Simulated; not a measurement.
# Lattice dynamics of AgBr (model cell, started as layered BN type)

How does AgBr (model cell, started as layered BN type) vibrate, and is this structure a minimum?

Main program and level: unnamed code; DFT PBE, scalar-relativistic, plane waves, PAW; PAW set soft_1.

This is a report of a sequence of runs, with most program output left out.

The structure was built from a prototype and need not be the compound's stable phase.

### Step 1. The structure

Symmetry: P6_3/mmc, No. 194, hexagonal system. The conventional cell has a = 4.956 Å, b = 4.956 Å, c = 7.153 Å, α = 90.00°, β = 90.00°, γ = 120.00°. Nearest to Ag lie 3 Br at 2.86 Å. Nearest to Br lie 3 Ag at 2.86 Å. Farther neighbours and most contacts between anions are not listed.

### Step 2. Bringing the structure to rest

Harmonic phonons are second derivatives at a point where the forces vanish, and they are wanted at zero stress, so atoms and cell are relaxed first.

Contents of input.yaml:

```yaml
crystal:
  lattice:
    - [4.95574, 0.0, 0.0]
    - [-2.47787, 4.2918, 0.0]
    - [0.0, 0.0, 7.153]
  atoms:
    - { symbol: Ag, position: [0.333333, 0.666667, 0.25] }
    - { symbol: Ag, position: [0.666667, 0.333333, 0.75] }
    - { symbol: Br, position: [0.666667, 0.333333, 0.25] }
    - { symbol: Br, position: [0.333333, 0.666667, 0.75] }
kpoints:
  mp_grid: { grid: [6, 6, 4] }
hamiltonian:
  xc: pbe
  pseudopotentials: { kind: paw, paw: { folder: soft_1 } }
scf:
  occupations: { method: gaussian, width: 0.02 }
output:
  forces: true
  stress: true
  eigenvalues: true
  write_density: true
  write_potential: true
  elf: true
  volumetric_format: npy
relax:
  adjacent_minimum: "off"
  f_tol: 0.005
  max_steps: 80
  cell: { stress_tol: 0.05 }
```

Launch:

```bash
dft run input.yaml --threads 4 --pin off --max-ram 10240MiB --backend cpu --events-out ev --progress --plain --runs-dir out
```

Elapsed: 9.7 s, on 4 threads of Arm Neoverse V2, shared host; peak memory 0.52 GiB.

Relaxation path:

```csv
step,energy less that of the first step (eV),largest force component (eV/Å),pressure (GPa),volume (Å³)
1,0.0000,0.0000,-3.44,152.14
2,-0.3395,0.0000,-1.49,131.90
3,-0.3746,0.0000,1.23,117.98
4,-0.3959,0.0000,-0.02,121.81
5,-0.4020,0.0000,-0.04,120.77
6,-0.4053,0.0000,-0.01,119.73
7,-0.4057,0.0000,0.02,119.30
8*,-0.4007,0.0000,0.00,119.30
```

Relaxation steps marked * repeat the geometry before them on a plane-wave basis chosen anew for their cell, so energy and pressure can jump there.

Forces are held to the 24 operations that the run works with; a distortion that breaks them can't arise in this run.

```csv
cell as run,before,after,change
a (Å),4.956,4.713,-4.9 %
b (Å),4.956,4.713,-4.9 %
c (Å),7.153,6.201,-13.3 %
volume (Å³/atom),38.03,29.83,-21.6 %
```

Final coordinates:

```xyz
4
Lattice="4.7135 0.0000 0.0000 -2.3567 4.0820 0.0000 0.0000 0.0000 6.2006" Properties=species:S:1:pos:R:3 pbc="T T T"
Ag    0.0000    2.7213    1.5502
Ag    2.3567    1.3607    4.6505
Br    2.3567    1.3607    1.5502
Br    0.0000    2.7213    4.6505
```

This step gave:

```
pressure           : 0.003363 GPa
gap on the k-mesh  : 1.171 eV
volume per atom    : 29.83 Å³
direct gap on mesh : 1.171 eV
```

Electrostatic potential energy in the ac plane at fractional y = 0.333, with atoms of Ag and Br within 0.2 Å of it. With pseudopotentials it is smooth inside the atoms' cores, unlike the true potential.

Values in eV, 18 rows by 14 columns, each cell a mean:
```
 10  10  10  10  10  10   9   8   7   6   6   8   9  10
 10  10  10  10  10   9   8   3  -4  -8  -6   2   7   9
  9   9   9   9   9   8   5  -9 -19 -20 -20 -12   2   8
  9   9   8   9   9   7   1 -18 -17  -6 -14 -20  -5   6
  8   8   8   8   8   7  -1 -20 -13   3  -9 -20  -6   6
  9   9   9   9   9   8   3 -14 -20 -17 -20 -17  -1   7
  9  10  10  10  10   9   7  -1 -12 -16 -13  -4   5   8
 10  10  10  10  10  10   9   7   4   2   3   6   8   9
 10  10  10  10  10  10  10   9   8   8   8   9  10  10
 10  10  10  10  10  10  10   9   7   7   7   8   9  10
 10   9   9   9  10   9   8   5  -2  -7  -4   3   8   9
  9   9   8   9   9   9   6  -7 -28 -38 -32 -12   3   8
  8   8   8   8   8   8   2 -24 -45 -47 -47 -30  -3   7
  8   8   7   8   8   7   1 -29 -46 -47 -47 -34  -5   7
  9   8   8   8   9   8   4 -15 -39 -45 -42 -21   1   8
  9   9   9   9   9   9   7   1 -12 -20 -15  -2   6   9
 10  10  10  10  10  10   9   8   5   3   4   7   9  10
 10  10  10  10  10  10  10   9   8   8   8   9  10  10
```
Columns run along a (4.7 Å; values clipped at the 3rd and 97th percentile), rows up along c (6.2 Å). Atoms in or near the plane, at fractional coordinates: Ag at (0.67, 0.75), Br at (0.67, 0.25).

ELF in the ac plane at fractional y = 0.333, with atoms of Ag and Br within 0.2 Å of it. It is the smooth field of the valence electrons, not physical close to the nuclei.

Ten even steps from '0' (0.02) to '9' (0.87), each cell a mean:
```
00100000111000
12321012333210
24542113555321
25653124676521
25663124697531
24652114565421
13431012444310
01110001121100
00000000111000
00000024566421
00000258999863
10111379989984
11111489513995
11111499301896
11111489857995
00000279999974
00000136888741
00000001222210
```
Columns run along a (4.7 Å), rows up along c (6.2 Å). Atoms in or near the plane, at fractional coordinates: Ag at (0.67, 0.75), Br at (0.67, 0.25).

Valence density in the ac plane at fractional y = 0.333, with atoms of Ag and Br within 0.2 Å of it. It is the smooth field of the valence electrons, not physical close to the nuclei.

Values in e/Å³, 18 rows by 14 columns, each cell a mean:
```
 0  0  0  0  0  0  0  0  0  0  0  0  0  0
 0  0  0  0  0  0  0  0  1  1  1  0  0  0
 0  0  0  0  0  0  0  1  4  6  5  2  0  0
 0  0  0  0  0  0  0  3 10 16 12  4  1  0
 0  0  0  0  0  0  0  3 12 20 15  5  1  0
 0  0  0  0  0  0  0  2  6 10  7  2  1  0
 0  0  0  0  0  0  0  1  2  2  2  1  0  0
 0  0  0  0  0  0  0  0  0  0  0  0  0  0
 0  0  0  0  0  0  0  0  0  0  0  0  0  0
 0  0  0  0  0  0  0  0  0  0  0  0  0  0
 0  0  0  0  0  0  0  0  1  1  1  0  0  0
 0  0  0  0  0  0  0  1  1  1  1  1  0  0
 0  0  0  0  0  0  0  1  1  0  1  1  1  0
 0  0  0  0  0  0  1  1  1  0  0  1  1  0
 0  0  0  0  0  0  0  1  1  1  1  1  1  0
 0  0  0  0  0  0  0  1  1  1  1  1  0  0
 0  0  0  0  0  0  0  0  0  0  0  0  0  0
 0  0  0  0  0  0  0  0  0  0  0  0  0  0
```
Columns run along a (4.7 Å), rows up along c (6.2 Å). Atoms in or near the plane, at fractional coordinates: Ag at (0.67, 0.75), Br at (0.67, 0.25).

In this step the volume went from 38.03 to 29.83 Å³/atom.

### Step 3. Bringing the structure to rest

The relaxation is repeated from its end on the same settings, as a check that it has come to rest.

input.yaml, the sections that differ from step 2:

```yaml
crystal:
  lattice:
    - [4.7134688954, 0.0, 0.0]
    - [-2.3567344477, 4.0819838033, 0.0]
    - [0.0, 0.0, 6.2006314807]
  atoms:
    - { symbol: Ag, position: [0.3333333333, 0.6666666667, 0.25] }
    - { symbol: Ag, position: [0.6666666667, 0.3333333333, 0.75] }
    - { symbol: Br, position: [0.6666666667, 0.3333333333, 0.25] }
    - { symbol: Br, position: [0.3333333333, 0.6666666667, 0.75] }
# kpoints, hamiltonian, scf, output, relax: as in step 2
```

Wall time 2.3 s (4 threads); peak memory 0.48 GiB.

Little changed from the start: no atom moved by 0.005 Å and no cell edge by 0.1 %.

This step gave:

```yaml
pressure: 0.003365 GPa
```

In this step the volume went from 29.83 to 29.83 Å³/atom.

### Step 4. Relaxing to small forces for the phonons, k-mesh 6×6×4

Phonons need a cell at rest on their own settings, so the relaxation is repeated with tight tolerances on forces and stress on the k mesh and occupations of the first response run.

input.yaml, as its differences from that of step 3:

```diff
@@ -16,3 +16,3 @@
 scf:
-  occupations: { method: gaussian, width: 0.02 }
+  occupations: { method: fixed }
 output:
@@ -27,4 +27,4 @@
   adjacent_minimum: "off"
-  f_tol: 0.005
-  max_steps: 80
-  cell: { stress_tol: 0.05 }
+  f_tol: 0.001
+  max_steps: 60
+  cell: { stress_tol: 0.01 }
```

Wall time 2.4 s (4 threads); peak memory 0.47 GiB.

Little changed from the start: no atom moved by 0.005 Å and no cell edge by 0.1 %.

Numbers from this step:

```
pressure : 0.003363 GPa
```

Valence density in the ac plane at fractional y = 0.333, with atoms of Ag and Br within 0.2 Å of it. It is the smooth field of the valence electrons, not physical close to the nuclei.

Ten steps, logarithmic in the rise over the least value, from '_' (0 e/Å³) to '@' (20 e/Å³), each cell a mean:
```
______________..........____
____________..::--==--::....
..............==**##**==::..
............::++%%@@%%**--..
............::**%%@@@@**--..
............::++##%%##++::..
__......__....::==++++--....
____________....::::::....__
______________..........____
____________......::......__
__________....::------::....
............::--======--::..
............::----::--==--..
............::==--__::==--..
............::--==--==--::..
__________....::--------::..
____________....::::::....__
______________..........____
```
Columns run along a (4.7 Å), rows up along c (6.2 Å). Atoms in or near the plane, at fractional coordinates: Ag at (0.67, 0.75), Br at (0.67, 0.25).

ELF in the ac plane at fractional y = 0.333, with atoms of Ag and Br within 0.2 Å of it. It is the smooth field of the valence electrons, not physical close to the nuclei.

Values, 18 rows by 14 columns, each cell a mean:
```
0.05 0.08 0.11 0.09 0.06 0.04 0.06 0.09 0.11 0.12 0.12 0.10 0.07 0.05
0.12 0.23 0.31 0.26 0.14 0.09 0.11 0.19 0.28 0.33 0.30 0.21 0.13 0.08
0.19 0.39 0.49 0.43 0.23 0.12 0.16 0.33 0.45 0.50 0.47 0.36 0.20 0.11
0.24 0.48 0.58 0.53 0.29 0.14 0.20 0.42 0.57 0.69 0.60 0.45 0.26 0.13
0.25 0.50 0.60 0.54 0.30 0.14 0.22 0.44 0.61 0.80 0.67 0.47 0.28 0.13
0.22 0.44 0.54 0.48 0.26 0.13 0.18 0.38 0.50 0.56 0.52 0.41 0.23 0.12
0.15 0.30 0.39 0.34 0.18 0.10 0.13 0.25 0.36 0.41 0.38 0.28 0.16 0.10
0.08 0.14 0.18 0.15 0.09 0.06 0.08 0.13 0.17 0.20 0.18 0.13 0.09 0.06
0.03 0.04 0.05 0.04 0.03 0.04 0.06 0.09 0.11 0.12 0.11 0.09 0.07 0.04
0.04 0.04 0.04 0.04 0.04 0.08 0.21 0.41 0.53 0.57 0.55 0.44 0.27 0.11
0.08 0.07 0.08 0.07 0.08 0.21 0.52 0.76 0.84 0.86 0.85 0.78 0.60 0.29
0.12 0.10 0.12 0.10 0.11 0.33 0.70 0.86 0.82 0.72 0.79 0.86 0.76 0.44
0.15 0.12 0.14 0.12 0.13 0.40 0.77 0.84 0.45 0.12 0.32 0.80 0.82 0.52
0.15 0.12 0.14 0.13 0.14 0.41 0.79 0.82 0.31 0.02 0.16 0.76 0.83 0.54
0.14 0.11 0.13 0.11 0.12 0.37 0.74 0.86 0.70 0.47 0.63 0.85 0.79 0.49
0.10 0.08 0.10 0.09 0.09 0.27 0.61 0.82 0.87 0.86 0.87 0.83 0.69 0.36
0.06 0.05 0.05 0.05 0.05 0.13 0.35 0.60 0.71 0.75 0.73 0.63 0.42 0.18
0.03 0.03 0.03 0.03 0.03 0.04 0.09 0.18 0.24 0.26 0.25 0.19 0.12 0.05
```
Columns run along a (4.7 Å), rows up along c (6.2 Å). Atoms in or near the plane, at fractional coordinates: Ag at (0.67, 0.75), Br at (0.67, 0.25).

Electrostatic potential energy in the ac plane at fractional y = 0.333, with atoms of Ag and Br within 0.2 Å of it. With pseudopotentials it is smooth inside the atoms' cores, unlike the true potential.

Ten even steps from '_' (-47 eV) to '@' (10 eV), each cell a mean:
```
@@@@@@@@@@@@@@@@@@@@@@@@@@@@
@@@@@@@@@@@@@@%%##**##%%@@@@
@@@@@@@@@@@@@@**======**%%@@
@@@@@@@@@@@@%%==++##++==##@@
@@@@@@@@@@@@%%==++%%**==##@@
@@@@@@@@@@@@%%++==++==++%%@@
@@@@@@@@@@@@@@##**++++##@@@@
@@@@@@@@@@@@@@@@%%%%%%@@@@@@
@@@@@@@@@@@@@@@@@@@@@@@@@@@@
@@@@@@@@@@@@@@@@@@@@@@@@@@@@
@@@@@@@@@@@@@@@@######%%@@@@
@@@@@@@@@@@@@@**--..::**%%@@
@@@@@@@@@@@@%%--______::##@@
@@@@@@@@@@@@%%--______::##@@
@@@@@@@@@@@@%%++..____==%%@@
@@@@@@@@@@@@@@%%**==++##@@@@
@@@@@@@@@@@@@@@@@@%%%%@@@@@@
@@@@@@@@@@@@@@@@@@@@@@@@@@@@
```
Columns run along a (4.7 Å; values clipped at the 3rd and 97th percentile), rows up along c (6.2 Å). Atoms in or near the plane, at fractional coordinates: Ag at (0.67, 0.75), Br at (0.67, 0.25).

The forces vanish by symmetry and the pressure is 0.003 GPa, within the tolerances set. The cell now holds 29.83 Å³/atom.

### Step 5. A first phonon run

The phonons are first tried on the mesh that the gap suggested.

input.yaml, the sections that differ from step 4:

```yaml
output:
  eigenvalues: true
phonons:
  method: dfpt
  dielectric: true
  rigid_motions: translations
  raman: true
# crystal, kpoints, hamiltonian, scf: as in step 4
# relax: removed
```

The job ended after 4.6 min (4 threads; peak memory 1.9 GiB; 18 min of CPU time).

Numbers from this step:

```yaml
sum_rule_residual_before_enforcement: 9.18e-5 eV/Å²
miss_of_the_charge_sum_rule: 0.006089 e
estimated_error_of_the_dielectric_tensor: 0.01773
estimated_error_of_the_born_charges: 0.02463 e
point_group: 6/mmm
highest_optical_mode_at_the_zone_centre_no_lo_to_term: 121.9 cm⁻¹
lowest_optical_zone_centre_mode: -26.93 cm⁻¹
mean_high_frequency_dielectric_constant: 4.718
largest_born_charge_third_of_the_trace: 1.379 e
top_of_the_zone_centre_spectrum_with_the_field: 141.1 cm⁻¹
```

The highest optical mode at Γ without the field comes at 121.9 cm⁻¹, but the log warns of the mesh: “the force constants stand on the 6×6×4 k-mesh, whose period is 11.87 times the interband length at k = (0.0000, 0.0000, 0.0000), direct gap 1.171 eV, under 14: take them and everything formed from them as unconverged”.

### Step 6. Tight relaxation, k-mesh 9×9×6

The k mesh is raised to 9×9×6 since a zone-centre run on the first mesh warned that it was too coarse for the force constants, and the cell is relaxed again on it.

input.yaml, the sections that differ from step 5:

```yaml
kpoints:
  mp_grid: { grid: [9, 9, 6] }
output:
  forces: true
  stress: true
  eigenvalues: true
relax:
  adjacent_minimum: "off"
  f_tol: 0.001
  max_steps: 60
  cell: { stress_tol: 0.01 }
# crystal, hamiltonian, scf: as in step 5
# phonons: removed
```

The job ended after 4.9 s (4 threads; peak memory 0.51 GiB).

Little changed from the start: no atom moved by 0.005 Å and no cell edge by 0.1 %.

This step gave:

- pressure: 0.001187 GPa
- gap on the k-mesh: 1.172 eV
- direct gap on mesh: 1.172 eV

The forces vanish by symmetry and the pressure is 0.001 GPa, within the tolerances set. The cell now holds 29.83 Å³/atom.

### Step 7. Zone-centre response

The zone centre comes first: it holds the modes that light can see, as far as symmetry allows. The response to a homogeneous field gives the Born charges and the dielectric tensor, and its change with displacement the Raman tensors.

input.yaml, as its differences from that of step 6:

```diff
@@ -18,9 +18,7 @@
 output:
-  forces: true
-  stress: true
   eigenvalues: true
-relax:
-  adjacent_minimum: "off"
-  f_tol: 0.001
-  max_steps: 60
-  cell: { stress_tol: 0.01 }
+phonons:
+  method: dfpt
+  dielectric: true
+  rigid_motions: translations
+  raman: true
```

It took 7.7 min on 4 threads; peak memory 2.4 GiB; 30 min of CPU time.

This step gave:

| Property | Result |
| --- | --- |
| sum-rule residual before enforcement | 1.04e-4 eV/Å² |
| miss of the charge sum rule | 0.007866 e |
| estimated error of the dielectric tensor | 0.01429 |
| estimated error of the Born charges | 0.02450 e |
| lowest optical zone-centre mode | -26.85 cm⁻¹ |
| largest Born charge (third of the trace) | 1.378 e |

Without the LO-TO term. Patterns of degenerate modes are one choice out of their space. Modes at Γ, with each element's share of the kinetic energy (negative means imaginary):

```csv
mode,frequency (cm⁻¹),symmetry,Ag %,Br %
1,-26.9,A2u,43,57
2,0.0,acoustic,57,43
3,0.0,acoustic,57,43
4,0.0,acoustic,57,43
5,28.2,B1g,96,4
6,29.9,E2g,65,35
7,29.9,E2g,65,35
8,91.9,B1g,4,96
9,112.6,E1u,43,57
10,112.6,E1u,43,57
11,121.9,E2g,35,65
12,121.9,E2g,35,65
```

Displacements in mode 1 (-26.9 cm⁻¹), the largest set to 1:
```
Ag1  0.00  0.00 -0.74
Ag2  0.00  0.00 -0.74
Br3  0.00  0.00  1.00
Br4  0.00  0.00  1.00
```

Displacements in mode 8 (91.9 cm⁻¹), the largest set to 1:
```
Ag1  0.00  0.00 -0.18
Ag2  0.00  0.00  0.18
Br3  0.00  0.00 -1.00
Br4  0.00  0.00  1.00
```

Optical modes at the zone centre, without and with the macroscopic field of the longitudinal modes; each column is sorted by frequency, so a row need not hold one and the same mode. Modes with and without the field, by row:

```csv
rank among optical modes,no field (cm⁻¹),"q along (1, 0, 0) (cm⁻¹)","q along (0, 0, 1) (cm⁻¹)"
1,-26.9,-26.9,28.2
2,28.2,28.2,29.9
3,29.9,29.9,29.9
4,29.9,29.9,80.9
5,91.9,91.9,91.9
6,112.6,112.6,112.6
7,112.6,121.9,112.6
8,121.9,121.9,121.9
9,121.9,141.1,121.9
```

Born charge (rows field, columns displacement) (e), principal values of the symmetric part by kind of site:

```csv
atom,atoms with these values,low,middle,high,mean
Ag1,2,1.36,1.39,1.39,1.38
Br3,2,-1.39,-1.39,-1.36,-1.38
```

In full for Ag1:

```
1.39 0.00 0.00
0.00 1.39 0.00
0.00 0.00 1.36
```

High-frequency dielectric tensor:

```
4.77 0.00 0.00
0.00 4.77 0.00
0.00 0.00 4.61
```

Transverse modes; imaginary modes are left out. Lines of the infrared spectrum (strongest = 100):

```csv
position (cm⁻¹),relative intensity
28,0.0
30,0.0
92,0.0
113,100
122,0.0
```

Activity x (w_L - w)^4 (n + 1)/w, 532 nm, 300 K; imaginary modes are left out; the tensors are static ones, while 532 nm light lies above the computed direct gap, where resonance would change the heights; modes without the macroscopic field alone. Raman lines, with heights relative to the strongest:

```csv
position (cm⁻¹),relative intensity
28,0.0
30,6.3
92,0.0
113,0.0
122,100
```

Before it was imposed, the acoustic sum rule was missed by 1.0e-4 eV/Å² and the charge sum rule by 0.0079 e. Small misses are needed for a sound result but don't prove that mesh and cutoff are converged. Against the first mesh the highest mode moved by +0.0 cm⁻¹. The lowest optical mode is imaginary, 26.9i cm⁻¹, so the energy falls along it.

(Part 1 of 2 ends here.)

[Logs are printed without paths, hosts, clocks, repeated set-up lines and the standing remarks that a program may print on its own settings, such as how far it seeks lower states.]

[Hosts, paths, dates, database ids (printed as entryN), source tags and the programs' standing remarks are cut or masked in the printed files.]
